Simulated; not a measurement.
# Si2WN4 (MoSi2N4 type monolayer): the gap up the ladder of methods, part 2 of 2

Aim: the gap of Si2WN4 (MoSi2N4 type monolayer) at several levels of theory on one structure, with the time that each takes.

Density functionals, hybrids and G0W0, plane waves, PAW. Known limits of the many-body steps: finite bands, screening cutoff and k mesh; no spin-orbit coupling in G0W0; screening cutoff under 40 eV in some runs.

So far. Step 3 (PBEsol+SOC on the 9×9×1 mesh): Over mesh and listed points the gap is 2.078 eV, from k = Γ to k = (0.333, 0.333, 0.000). The least direct gap found is 2.218 eV, at k = (0.333, 0.333, 0.000). PBEsol+SOC against PBEsol: 2.078 − 2.092 = −0.014 eV, with the same mesh, set of files (read in its fully relativistic form for the spin-orbit run) and cutoff, and both edges at the same k points.

### 5. G0W0@PBEsol, 9×9×1 mesh, 317 empty bands, screening to 65 eV, PAW set soft_1 files

G0W0 replaces the xc potential by a self-energy built once from the orbitals of the start. Levels are corrected in the window of bands that the input names, at points of the mesh.

This step: G0W0 on PBEsol, plane waves, PAW; PAW set soft_1.

input.yaml reads:

```yaml
crystal:
  lattice:
    - [2.8833109625, 0.0, 0.0]
    - [-1.4416554812, 2.4970205405, 0.0]
    - [0.0, 0.0, 37.1]
  atoms:
    - { symbol: W, position: [0.0, 0.0, 0.5] }
    - { symbol: "N", position: [0.3333333333, 0.6666666667, 0.5334937754] }
    - { symbol: "N", position: [0.3333333333, 0.6666666667, 0.4665062246] }
    - { symbol: Si, position: [0.3333333333, 0.6666666667, 0.5802640851] }
    - { symbol: Si, position: [0.3333333333, 0.6666666667, 0.4197359149] }
    - { symbol: "N", position: [0.6666666667, 0.3333333333, 0.5939483431] }
    - { symbol: "N", position: [0.6666666667, 0.3333333333, 0.4060516569] }
  periodic: [true, true, false]
kpoints:
  mp_grid: { grid: [9, 9, 1] }
hamiltonian:
  xc: pbesol
  pseudopotentials: { kind: paw, paw: { folder: soft_1 }, xc_functional: pbe }
scf:
  occupations: { method: fixed }
  convergence: { dr2_threshold: 1.0e-10 }
gw:
  n_empty_bands: 317
  ecut_chi: 65.0
  qp_bands: [v2, c2]
  qp_kpoints: band_edges
  screening: { model: contour_deformation }
```

On the command line:

```sh
> dft run input.yaml --threads 2 --pin off --max-ram 92160MiB --backend cuda --events-out ev --progress --plain --runs-dir out --devices 1 --max-vram 13GiB
```

Numbers of over 12 decimals in the logs are rounded to 6 here.

Output:

```text
GPUs: using 1 of 1 available (devices: 1).
[...]
GPU FFT provider: cuFFT
GPU libraries: cuBLAS 13.8.2, cuFFT 12.4.0, cuSOLVER 12.3.4
Crystal: 7 atoms, lattice volume = 267.108 Å³
Basis set: ecut = 420 eV, 5223 PW (Γ)
Bands: 28, of which v1, the nominal top of the filled ones, is band 21 counted from 1 (20 counted from 0)
Symmetry: 12 space group operations
[...]
k-points: 12 of 81 (time reversal used)
[...]
1    23     -2.2155   -15.3141    -3.6987   -20.1474  0.7744    -1.0574    -1.0809  root
[...]
11    20     -7.7519   -21.1707     3.3946   -17.1715  0.7671    -8.3628    -8.3564  root
    11    21     -5.5257   -20.7381     1.1406   -19.6758  0.7809    -5.4474    -5.4473  root
    11    22     -3.0876   -16.7196    -3.1867   -20.9078  0.7826    -2.0717    -2.0861  root
    11    23     -0.3876   -15.0700    -4.8578   -21.0307  0.7589     0.7516     0.7152  root
[key lines of the parts left out:]
SCF converged after 13 iterations
Free energy (F): -13022.073600 eV
Fermi energy:    -5.179581 eV
```

Wall time 53 s (1 × NVIDIA H100 80GB HBM3 (shared by 6 runs) with 2 threads of AMD EPYC 7R13 (Zen 3), shared host); peak memory 1.7 GiB.

Numbers from this step:

| Property | Result |
| --- | --- |
| bands summed | 338 |
| plane waves in the screening matrix | 283 |
| G0W0 gap over the corrected points | 3.048 eV |
| k of the valence top | 0, 0, 0 |
| k of the conduction bottom | 0.3333, 0.3333, 0 |
| starting gap on the mesh | 2.092 eV |
| Z at the valence top | 0.7808 |
| Z at the conduction bottom | 0.7826 |
| least direct G0W0 gap over the corrected points | 3.361 eV |

Over 9 of 12 irreducible mesh points the G0W0 gap is 3.048 eV, from k = Γ to k = (0.333, 0.333, 0.000). The PBEsol gap of this run on the mesh is 2.092 eV. The two states that bound the G0W0 gap lie that far apart at the start, so the correction of the gap is 3.048 − 2.092 = +0.956 eV.

### 6. The ladder

Each gap is the least one over the points named; times are wall times on shared hosts, not benchmarks. A G0W0 time includes the run's own self-consistent start. Runs with listed points see these and the mesh alone, so an edge that moves elsewhere is missed. Rows marked * are further runs, not shown as steps, whose inputs differ from the G0W0 step on the same start in the columns given; solver thresholds can differ too.

| level | mesh | files, cutoff | bands summed, screening | points | gap (eV) | valence top | conduction bottom | least direct gap (eV) | time |
| --- | --- | --- | --- | --- | --- | --- | --- | --- | --- |
| PBEsol | 9×9×1 | soft_1 PAW, 420 eV | - | mesh and path | 2.092 | Γ | (0.333, 0.333, 0.000) | 2.438 | 9.7 s |
| PBEsol+SOC | 9×9×1 | soft_1 PAW, 420 eV | - | mesh and listed points | 2.078 | Γ | (0.333, 0.333, 0.000) | 2.218 | 10 s |
| HSE06 | 9×9×1 | soft_1 PAW, 420 eV | - | mesh and listed points | 2.684 | Γ | (0.333, 0.333, 0.000) | 3.029 | 28 s |
| G0W0@PBEsol* | 9×9×1 | soft_1 PAW, 420 eV | 152, 36 eV | 9 of 12 irreducible mesh points | 3.116 | Γ | (0.333, 0.333, 0.000) | 3.397 | 24 s |
| G0W0@PBEsol | 9×9×1 | soft_1 PAW, 420 eV | 338, 65 eV | 9 of 12 irreducible mesh points | 3.048 | Γ | (0.333, 0.333, 0.000) | 3.361 | 53 s |

### 7. Outcome

```yaml
pbesol_over_mesh_and_path: 2.092 eV
pbesol_soc_over_mesh_and_listed_points: 2.078 eV
hse06_over_mesh_and_listed_points: 2.684 eV
g0w0_pbesol_338_bands_9x9x1_over_9_of_12_irreducible_mesh_points: 3.048 eV
known_limits: finite bands, screening cutoff and k mesh; no spin-orbit coupling in G0W0; screening cutoff under 40 eV in some runs
```

The rows run from 2.078 eV (PBEsol+SOC) to 3.116 eV (G0W0@PBEsol (152 bands, 9×9×1)). They differ in bands and screening cutoff of G0W0 and the points over which the gap was sought as well as in level, so only pairs that share these are like for like. PBEsol+SOC against PBEsol: 2.078 − 2.092 = −0.014 eV, with the same mesh, set of files (read in its fully relativistic form for the spin-orbit run) and cutoff, and both edges at the same k points. The spin-orbit run sees mesh and listed points alone, so its gap is an upper bound: the coupling can move an edge off these points, the more so as this crystal has no centre of inversion, and the change over the zone, its sign included where it is small, is not known. HSE06 against PBEsol: 2.684 − 2.092 = +0.592 eV, with the same mesh, files and cutoff, and both edges at the same k points. G0W0@PBEsol (338 bands, 9×9×1) moves the gap of its own start on the mesh by 3.048 − 2.092 = +0.956 eV, between the same two levels. Both edges that PBEsol shows over mesh and path lie at k points where levels were corrected. Levels at other points were not corrected, so a lower G0W0 gap elsewhere in the zone is not ruled out. What spin-orbit coupling does to the G0W0 levels was not computed, so no sum with the G0W0 gap is formed. For G0W0@PBEsol: from 152 bands and 36 eV to 338 bands and 65 eV the gap moves by 3.048 − 3.116 = −0.068 eV; bands and screening cutoff rise together, so their parts are not told apart. Two runs can't test a law of convergence, so the limit is not known. The G0W0 runs are scalar-relativistic. No pair of G0W0 runs that differ in the mesh alone is shown (9×9×1 is a supercell whose nearest images lie 26 Å apart), so the error from the mesh is not known here. G0W0 is shown with one set of atomic data (soft_1 PAW), so the error from the files is not known here. A screening cutoff under 40 eV is crude: G0W0@PBEsol with 152 bands at 36 eV.

[Paths, hosts, dates, memory and timing lines, banners, echoed tables and standing remarks are left out of the program output.]

[Logs are printed without paths, hosts, clocks, repeated set-up lines and the standing remarks that a program may print on its own settings, such as how far it seeks lower states.]

[Runs of the session that timed out or met a known fault of the program may be left out.]

[Cells called generated may have been cut or substituted from an entry of the Crystallography Open Database or the Materials Project.]

[Hosts, paths, dates, database ids (printed as entryN), source tags and the programs' standing remarks are cut or masked in the printed files.]
